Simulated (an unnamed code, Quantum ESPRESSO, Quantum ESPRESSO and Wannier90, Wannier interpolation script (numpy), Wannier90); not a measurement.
# 1T CrI2 monolayer: anomalous Hall and Nernst conductivities from Wannier functions

Wanted: a Wannier model of 1T CrI2 monolayer with spin–orbit coupling, checked against the run, and its Hall response.

Program: Quantum ESPRESSO and Wannier90. Level of theory: PBE with U = 3.5 eV on Cr, plane waves, spinors with spin–orbit coupling; Wannier interpolation. Results are calculated unless marked as measured.

## 1. The structure

The cell holds 3 atoms: 1 Cr and 2 I. Cell: a = 3.814 Å, b = 3.814 Å, c = 16.210 Å, α = 90.0°, β = 90.0°, γ = 120.0°. own sheet built from covalent radii, 13 A of vacuum; start for a relaxation. Vacuum lies along c.

 

## 2. Coarse relaxation

The built sheet is only a guess, so atoms and in-plane cell are relaxed first, cheaply: no spin–orbit coupling and a coarse mesh. The height of the cell is held.

File input.yaml:

```yaml
crystal:
  lattice:
    - [3.81416, 0.0, 0.0]
    - [-1.90708, 3.303159, 0.0]
    - [0.0, 0.0, 16.21]
  atoms:
    - { symbol: Cr, position: [0.0, 0.0, 0.5], spin: 3.0 }
    - { symbol: I, position: [0.33333333, 0.66666667, 0.5989564] }
    - { symbol: I, position: [0.66666667, 0.33333333, 0.4010436] }
magnetization:
  spin_polarized: true
kpoints:
  mp_grid: { grid: [5, 5, 1] }
scf:
  occupations: { method: fermi_dirac, width: 0.05 }
  max_iter: 100
hamiltonian:
  xc: pbe
  hubbard: { sites: [{ species: Cr, l: d, u_eff: 3.5 }] }
relax:
  adjacent_minimum: "off"
  f_tol: 0.05
  max_steps: 40
  cell: { fix: [c, alpha, beta] }
```

Command:

```
$ dft run input.yaml --threads 4 --pin off --max-ram 10240MiB --backend cpu --events-out ev --progress --plain --runs-dir out
```

Numbers of over 12 decimals in the logs are rounded to 6 here.

Log:

```text
Cr: projections on atomic orbitals take those of the free atom [Ne] 3s2 3p6 3d5 4s1, of charge +0.00 (hamiltonian.pseudopotentials.projection_atoms); the dataset's partial waves leave at most 7.0e-7 of an orbital's norm unspanned inside its sphere
[...]
F+E_penalty+E_count = -18403.14288227 eV   max|allowed force component| = 4.501e-3 eV/Å   (the final SCF, on the basis selected at the relaxed cell)
  cell:  # Å, volume = 242.7997 Å³
    - [4.158793, 0, 0]
    - [-2.079396, 3.601620, 0]
    - [0, 0, 16.21]
  atoms:
    - { symbol: Cr, position: [0, 0, 0.500000] }
    - { symbol: I, position: [0.333333, 0.666667, 0.601440] }
    - { symbol: I, position: [0.666667, 0.333333, 0.398560] }
[key lines of the parts left out:]
SCF converged after 10 iterations
Magnetization: 4.0000 μB (26.0000 up, 22.0000 down)
Free energy (F): -18403.142882 eV
Fermi energy:    -0.034164 eV
P = ⅓ Tr σ = 0.0214 GPa (0.214 kbar)
```

Wall time 9.9 s (4 threads of Arm Neoverse V2, shared host); peak memory 0.63 GiB; 34 s of CPU time.

Relaxation path:

| step | energy less that of the first step (eV) | largest force component (eV/Å) | pressure (GPa) | volume (Å³) |
| --- | --- | --- | --- | --- |
| 1 | 0.0000 | 1.2043 | 3.97 | 204.23 |
| 2 | -0.3813 | 0.2366 | 0.52 | 218.26 |
| 3 | -0.4853 | 0.0048 | 0.10 | 237.69 |
| 4 | -0.4869 | 0.0082 | 0.02 | 240.62 |
| 5* | -0.4951 | 0.0085 | 0.09 | 240.62 |
| 6 | -0.4960 | 0.0045 | 0.02 | 242.80 |
| 7* | -0.4961 | 0.0045 | 0.02 | 242.80 |

Relaxation steps marked * repeat the geometry before them on a plane-wave basis chosen anew for their cell, so energy and pressure can jump there.

The run keeps the 12 symmetry operations that it works with, so distortions that break them were not tested.

| cell as run | before | after | change |
| --- | --- | --- | --- |
| a (Å) | 3.814 | 4.159 | +9.0 % |
| b (Å) | 3.814 | 4.159 | +9.0 % |

The atoms that moved most (Å, along periodic axes as changes of fractional coordinates times the final cell, across vacuum about the mean position):

| atom | dx | dy | dz | length |
| --- | --- | --- | --- | --- |
| I2 | 0.000 | 0.000 | 0.040 | 0.040 |
| I3 | 0.000 | 0.000 | -0.040 | 0.040 |

The relaxed structure:

```xyz
3
Lattice="4.1588 0.0000 0.0000 -2.0794 3.6016 0.0000 0.0000 0.0000 16.2100" Properties=species:S:1:pos:R:3
Cr    0.0000    0.0000    8.1050
I     0.0000    2.4011    9.7493
I     2.0794    1.2005    6.4607
```

## 3. Relaxation

A finer mesh and a tighter force limit finish the relaxation; a new start also renews the basis for the changed cell.

input.yaml, the sections that differ from step 2:

```yaml
crystal:
  lattice:
    - [4.1587925121, 0.0, 0.0]
    - [-2.0793962561, 3.6016199646, 0.0]
    - [0.0, 0.0, 16.21]
  atoms:
    - { symbol: Cr, position: [0.0, 0.0, 0.5], spin: 3.0 }
    - { symbol: I, position: [0.3333333333, 0.6666666667, 0.6014396084] }
    - { symbol: I, position: [0.6666666667, 0.3333333333, 0.3985603916] }
kpoints:
  mp_grid: { grid: [7, 7, 1] }
relax:
  adjacent_minimum: "off"
  f_tol: 0.01
  max_steps: 60
  cell: { fix: [c, alpha, beta] }
# magnetization, scf, hamiltonian: as in step 2
```

Log:

```text
[...]
Crystal: 3 atoms, lattice volume = 242.800 Å³
Basis set: ecut = 420 eV, 4681 PW (Γ), exchange–correlation on 60×60×240 points (8 copies of the dense FFT grid, shifted against one another)
Bands: 31, of which v1, the nominal top of the filled ones, is band 24 counted from 1 (23 counted from 0)
Symmetry: 12 space group operations
[...]
Occupation matrices written to <dir>
--- Relaxed structure (2 steps of the walk, 2 accepted, 1 SCFs on fresh bases) ---
[...]
cell:  # Å, volume = 243.0946 Å³
    - [4.161318, 2.8884891488418797e-11, 0]
    - [-2.080659, 3.603807, 0]
    - [0, 0, 16.21]
  atoms:
    - { symbol: Cr, position: [0, 0, 0.5] }
    - { symbol: I, position: [0.333333, 0.666667, 0.601597] }
    - { symbol: I, position: [0.666667, 0.333333, 0.398403] }
[key lines of the parts left out:]
SCF converged after 8 iterations
Magnetization: 4.0000 μB (26.0000 up, 22.0000 down)
Free energy (F): -18403.126379 eV
Fermi energy:    -0.073293 eV
P = ⅓ Tr σ = 0.0029 GPa (0.029 kbar)
```

The job ended after 6.5 s (4 threads; peak memory 0.68 GiB).

Little changed from the start: no atom moved by 0.005 Å and no cell edge by 0.1 %.

The relaxations use PAW potentials, the runs below norm-conserving ones.

## 4. Self-consistent run

Without spin–orbit coupling the anomalous Hall conductivity of a collinear magnet vanishes, so the run uses two-component states. It also sets the energy scale for the windows of the Wannier step. With the coupling on, the direction of the moments lowers the symmetry and decides which components may be finite.

Starting order: parallel moments, majority spin along (0.00, 0.00, 1.00).

File scf.in:

```
&control
  calculation = 'scf', prefix = 'w', outdir = './tmp', pseudo_dir = './pseudo'
/
&system
  ibrav = 0, nat = 3, ntyp = 2
  ecutwfc = 80
  occupations = 'smearing', smearing = 'fd', degauss = 0.003675
  nbnd = 39
  noncolin = .true., lspinorb = .true.
  starting_magnetization(1) = 0.321, angle1(1) = 0.0000, angle2(1) = 0.0000
/
&electrons
  conv_thr = 1e-09, mixing_beta = 0.4, mixing_mode = 'plain', electron_maxstep = 100
/
CELL_PARAMETERS angstrom
 4.16131751 0.00000000 -0.00000000
 -2.08065875 3.60380667 0.00000000
 -0.00000000 0.00000000 16.21000000
ATOMIC_SPECIES
 Cr 1.0 Cr.upf
 I 1.0 I.upf
ATOMIC_POSITIONS crystal
 Cr -0.00000000 0.00000000 0.50000000
 I 0.33333333 0.66666667 0.60159733
 I 0.66666667 0.33333333 0.39840267
K_POINTS automatic
 6 6 1 0 0 0
HUBBARD ortho-atomic
 U Cr-3d 3.5
```

Command:

```
$ OMP_NUM_THREADS=1 mpirun -n 4 pw.x -nk 4 -in scf.in > scf.out
```

Log:

```text
[excerpt: banner, timings and solver notes left out]
Program PWSCF v.7.5 starts
     bravais-lattice index     =            0
     lattice parameter (alat)  =       7.8638  a.u.
     unit-cell volume          =    1640.4838 (a.u.)^3
     number of atoms/cell      =            3
     number of atomic types    =            2
     number of electrons       =        28.00
     number of Kohn-Sham states=           39
     kinetic-energy cutoff     =      80.0000  Ry
     charge density cutoff     =     320.0000  Ry
     scf convergence threshold =      1.0E-09
     mixing beta               =       0.4000
     number of iterations used =            8  plain     mixing
     Exchange-correlation= PBE
                           (   1   4   3   4   0   0   0)
     Noncollinear calculation with spin-orbit
     Hubbard projectors: ortho-atomic
     Hubbard parameters of DFT+U (Dudarev formulation) in eV:
     U(Cr-3d) =  3.5000
     Internal variables: lda_plus_u =T, lda_plus_u_kind = 0
     Internal variables: orbital_resolved =F, hub_pot_fix =F, apply_U = F
     celldm(1)=   7.863750  celldm(2)=   0.000000  celldm(3)=   0.000000
     celldm(4)=   0.000000  celldm(5)=   0.000000  celldm(6)=   0.000000
     crystal axes: (cart. coord. in units of alat)
               a(1) = (   1.000000   0.000000  -0.000000 )
               a(2) = (  -0.500000   0.866025   0.000000 )
               a(3) = (  -0.000000   0.000000   3.895401 )
     reciprocal axes: (cart. coord. in units 2 pi/alat)
               b(1) = (  1.000000  0.577350  0.000000 )
               b(2) = ( -0.000000  1.154701 -0.000000 )
               b(3) = (  0.000000  0.000000  0.256713 )
     PseudoPot. # 1 for Cr read from file:
     ./pseudo/Cr.upf
     Pseudo is Norm-conserving + core correction, Zval = 14.0
     Generated using ONCVPSP code by D. R. Hamann
     PseudoPot. # 2 for I  read from file:
     ./pseudo/I.upf
     Pseudo is Norm-conserving + core correction, Zval =  7.0
     Generated using ONCVPSP code by D. R. Hamann
     atomic species   valence    mass     pseudopotential
     Cr               14.00     1.00000     Cr( 1.00)
     I                 7.00     1.00000     I ( 1.00)
     12 Sym. Ops., with inversion, found
   Cartesian axes
     site n.     atom                  positions (alat units)
         1        Cr     tau(   1) = (  -0.0000000   0.0000000   1.9477005  )
[... cut ...]
    -2.5248  -2.5177  -2.1411  -1.2652  -0.4513   3.1221   3.1432   3.2656
     3.3870   3.4663   3.7529   4.2714   4.3256   4.5073   4.5347
          k = 0.1667 0.4811 0.0000 ( 19845 PWs)   bands (ev):
   -73.3610 -69.2543 -45.1971 -44.8760 -44.4669 -40.9171 -40.6088 -40.2941
   -13.2841 -13.2311 -13.1119 -13.1094  -5.6098  -5.0790  -5.0056  -4.7176
    -4.5019  -4.2219  -3.9571  -3.6249  -3.4767  -3.3580  -3.2288  -3.0863
    -2.9788  -2.8174  -2.5114  -1.2683  -0.3547   2.8546   2.9721   3.1943
     3.4602   3.7380   3.8334   4.0990   4.4267   4.8490   4.9522
          k = 0.3333 0.5774 0.0000 ( 19833 PWs)   bands (ev):
   -73.3609 -69.2544 -45.1973 -44.8759 -44.4672 -40.9173 -40.6087 -40.2943
   -13.1492 -13.1341 -13.1330 -13.0795  -5.2868  -5.2759  -5.0077  -4.7760
    -4.7167  -4.1789  -4.1256  -3.8332  -3.7846  -3.5815  -3.3282  -3.2401
    -2.8812  -2.7956  -2.7440  -1.3681  -0.4484   3.0605   3.2423   3.4385
     3.4567   3.6090   3.6528   4.3215   4.8564   4.8819   5.4137
     the Fermi energy is    -0.5709 ev
!    total energy              =    -229.76124355 Ry
     estimated scf accuracy    <          1.5E-10 Ry
     smearing contrib. (-TS)   =      -0.00041243 Ry
     internal energy E=F+TS    =    -229.76083112 Ry
     The total energy is F=E-TS. E is the sum of the following terms:
     one-electron contribution =    -615.18520709 Ry
     hartree contribution      =     309.06796622 Ry
     xc contribution           =     -42.51099611 Ry
     ewald contribution        =     118.79904620 Ry
     Hubbard energy            =       0.06835965 Ry
     total magnetization       =     0.00    -0.00     4.01 Bohr mag/cell
     absolute magnetization    =     4.58 Bohr mag/cell
     convergence has been achieved in  17 iterations
     XML data file, charge density, pseudopotentials, collected wavefunctions
     Called by init_run:
     Called by electrons:
     Called by c_bands:
     Called by *egterg:
     Called by h_psi:
     General routines
     Parallel routines
     Hubbard U routines
=------------------------------------------------------------------------------=
   JOB DONE.
=------------------------------------------------------------------------------=
Note: The following floating-point exceptions are signalling: IEEE_UNDERFLOW_FLAG
Note: The following floating-point exceptions are signalling: IEEE_UNDERFLOW_FLAG
Note: The following floating-point exceptions are signalling: IEEE_UNDERFLOW_FLAG
Note: The following floating-point exceptions are signalling: IEEE_UNDERFLOW_FLAG
Note: The following floating-point exceptions are signalling: IEEE_UNDERFLOW_FLAG
Note: The following floating-point exceptions are signalling: IEEE_UNDERFLOW_FLAG
Note: The following floating-point exceptions are signalling: IEEE_UNDERFLOW_FLAG
```

Hardware: 4 MPI ranks.

This step gave:

| Property | Result |
| --- | --- |
| Fermi energy | -0.5709 eV |
| magnetization | 0, 0, 4.01 μB |
| absolute magnetization | 4.58 μB |

Spin moment in the sphere by atom:

| atom | x (μB) | y (μB) | z (μB) | size |
| --- | --- | --- | --- | --- |
| Cr1 | 0.00 | 0.00 | 3.93 | 3.93 |
| I2 | 0.00 | 0.00 | -0.11 | 0.11 |
| I3 | 0.00 | 0.00 | -0.11 | 0.11 |

The run ends ferromagnetic, in the typed pattern.

## 5. Reference path

A path that lies mostly off the mesh serves as the test of the interpolation.

File bands.in:

```
&control
  calculation = 'bands', prefix = 'w', outdir = './tmp', pseudo_dir = './pseudo', verbosity = 'low'
/
&system
  ibrav = 0, nat = 3, ntyp = 2
  ecutwfc = 80
  occupations = 'smearing', smearing = 'fd', degauss = 0.003675
  nbnd = 39
  noncolin = .true., lspinorb = .true.
  starting_magnetization(1) = 0.321, angle1(1) = 0.0000, angle2(1) = 0.0000
/
&electrons
  conv_thr = 1e-09, mixing_beta = 0.4, mixing_mode = 'plain', electron_maxstep = 100, diago_full_acc = .true.
/
CELL_PARAMETERS angstrom
 4.16131751 0.00000000 -0.00000000
 -2.08065875 3.60380667 0.00000000
 -0.00000000 0.00000000 16.21000000
ATOMIC_SPECIES
 Cr 1.0 Cr.upf
 I 1.0 I.upf
ATOMIC_POSITIONS crystal
 Cr -0.00000000 0.00000000 0.50000000
 I 0.33333333 0.66666667 0.60159733
 I 0.66666667 0.33333333 0.39840267
K_POINTS crystal_b
4
 0.00000000 0.00000000 0.00000000 10
 0.50000000 -0.00000000 -0.00000000 10
 0.33333333 0.33333333 0.00000000 10
 0.00000000 0.00000000 0.00000000 10
HUBBARD ortho-atomic
 U Cr-3d 3.5
```

Command:

```
$ OMP_NUM_THREADS=1 mpirun -n 4 pw.x -nk 4 -in bands.in > bands.out
```

Log:

```text
[excerpt: banner, timings and solver notes left out]
[banner, memory and clock lines left out]
     bravais-lattice index     =            0
     lattice parameter (alat)  =       7.8638  a.u.
     unit-cell volume          =    1640.4838 (a.u.)^3
     number of atoms/cell      =            3
     number of atomic types    =            2
     number of electrons       =        28.00
     number of Kohn-Sham states=           39
     kinetic-energy cutoff     =      80.0000  Ry
     charge density cutoff     =     320.0000  Ry
     Exchange-correlation= PBE
[...]
3.1533   3.1992   3.2717   3.4491   3.5906   3.8388   4.1282
          k = 0.0000 0.0000 0.0000 ( 19863 PWs)   bands (ev):
   -73.3611 -69.2544 -45.1955 -44.8764 -44.4651 -40.9150 -40.6094 -40.2917
   -13.9031 -13.8681 -13.3904 -13.2961  -5.5450  -4.8507  -4.6267  -4.1763
    -3.8006  -3.3244  -3.2845  -3.0583  -3.0461  -2.8291  -2.3017  -2.0140
    -1.9995  -1.6567  -1.5951  -0.4287  -0.3118   2.3756   2.7773   3.0878
     3.1013   3.1255   3.1834   3.5455   3.5797   3.6457   4.0990
     XML data file, pseudopotentials, collected wavefunctions
     Hubbard U routines
     Hubbard U routines
```

Hardware: 4 MPI ranks.

## 6. Non-self-consistent run

This interface needs every point of a uniform mesh, without symmetry, and many empty states for the outer window.

File nscf.in:

```
&control
  calculation = 'nscf', prefix = 'w', outdir = './tmp', pseudo_dir = './pseudo', verbosity = 'low'
/
&system
  ibrav = 0, nat = 3, ntyp = 2
  ecutwfc = 80
  occupations = 'smearing', smearing = 'fd', degauss = 0.003675
  nbnd = 102
  noncolin = .true., lspinorb = .true.
  starting_magnetization(1) = 0.321, angle1(1) = 0.0000, angle2(1) = 0.0000
  nosym = .true., noinv = .true.
/
&electrons
  conv_thr = 1e-09, mixing_beta = 0.4, mixing_mode = 'plain', electron_maxstep = 100, diago_full_acc = .true.
/
CELL_PARAMETERS angstrom
 4.16131751 0.00000000 -0.00000000
 -2.08065875 3.60380667 0.00000000
 -0.00000000 0.00000000 16.21000000
ATOMIC_SPECIES
 Cr 1.0 Cr.upf
 I 1.0 I.upf
ATOMIC_POSITIONS crystal
 Cr -0.00000000 0.00000000 0.50000000
 I 0.33333333 0.66666667 0.60159733
 I 0.66666667 0.33333333 0.39840267
K_POINTS crystal
16
 0.0000000000 0.0000000000 0.0000000000 0.06250000
 0.0000000000 0.2500000000 0.0000000000 0.06250000
 0.0000000000 0.5000000000 0.0000000000 0.06250000
 ... (the rest of the uniform mesh)
HUBBARD ortho-atomic
 U Cr-3d 3.5
```

Command:

```
$ OMP_NUM_THREADS=1 mpirun -n 4 pw.x -nk 4 -in nscf.in > nscf.out
```

Log:

```text
[excerpt: banner, timings and solver notes left out]
[banner, memory and clock lines left out]
     bravais-lattice index     =            0
     lattice parameter (alat)  =       7.8638  a.u.
     unit-cell volume          =    1640.4838 (a.u.)^3
     number of atoms/cell      =            3
     number of atomic types    =            2
     number of electrons       =        28.00
     number of Kohn-Sham states=          102
     kinetic-energy cutoff     =      80.0000  Ry
     charge density cutoff     =     320.0000  Ry
[...]
10.0918  10.1738  10.5216  10.5535  10.5654  10.6938  10.7429  10.9270
    12.0183  12.1341  12.3531  12.4317  12.4791  12.5371  12.8497  12.8542
    13.1662  13.3161  13.4012  13.4613  13.6213  13.8494  13.8668  14.0235
    14.1660  14.1728  14.2719  14.3495  15.0145  15.0320  15.0957  15.3365
    15.8258  15.9925  16.1496  16.2370  17.3935  17.4636
     the Fermi energy is    -0.5078 ev
     (compare with:    -0.5709 eV, computed in scf)
     XML data file, pseudopotentials, collected wavefunctions
     Hubbard U routines
     Hubbard U routines
```

## 7. Overlaps, projections and spin matrices

Overlaps between neighbouring points give spreads and the position operator; the spin matrices serve the spin current.

File pw2wan.in:

```
&inputpp
  outdir = './tmp', prefix = 'w', seedname = 'w'
  write_mmn = .true., write_amn = .true., write_spn = .true., spn_formatted = .true.
/
```

Command:

```
$ OMP_NUM_THREADS=1 mpirun -n 4 pw2wannier90.x -in pw2wan.in > pw2wannier90.out
```

Log:

```text
[excerpt: banner, timings and solver notes left out]
[banner, memory and clock lines left out]
     Reading nscf_save data
     ./tmp/w.save/
     IMPORTANT: XC functional enforced from input :
     Exchange-correlation= PBE
                           (   1   4   3   4   0   0   0)
     Any further DFT definition will be discarded
     Please, verify this is what you really want
     Reading collected, re-writing distributed wavefunctions
      Spin CASE ( non-collinear )
  Wannier mode is: standalone
  -----------------
  *** Reading nnkp
  -----------------
[...]
-0.000000    0.000000    1.947700  2  1  1    1.000000
[... cut ...]
  *** Compute  A projections
  Number of local k points =       16
  AMN calculated
  ---------------
  *** Compute  M
  ---------------
  Number of local k points =       16
  MMN calculated
  ------------------
  *** Compute  Spin
  ------------------
  Number of local k points =       16
  SPIN calculated
  *** Orbital terms are not computed
  *** SHC terms are not computed
  ----------------
  *** Write bands
  ----------------
  *** Plot info is not printed
  *** Parity info is not printed
  ------------
  *** Stop pp
  ------------
     Internal routines:
     Internal routines:
```

Hardware: 4 MPI ranks.

(Continued in part 2 of 3.)

[Logs and program files are shortened in this print: banners, set-up blocks, solver, clock and traceback lines can be left out without a mark of their own.]

[Logs are printed without paths, hosts, clocks, repeated set-up lines and the standing remarks that a program may print on its own settings, such as how far it seeks lower states.]

[Hosts, paths, dates, database ids (printed as entryN), source tags and the programs' standing remarks are cut or masked in the printed files.]

[Where a cell is said to come from a database of computed structures, the database is the Materials Project.]

[Lattice constants of own cells that a recipe calls measured were typed without a cited source.]
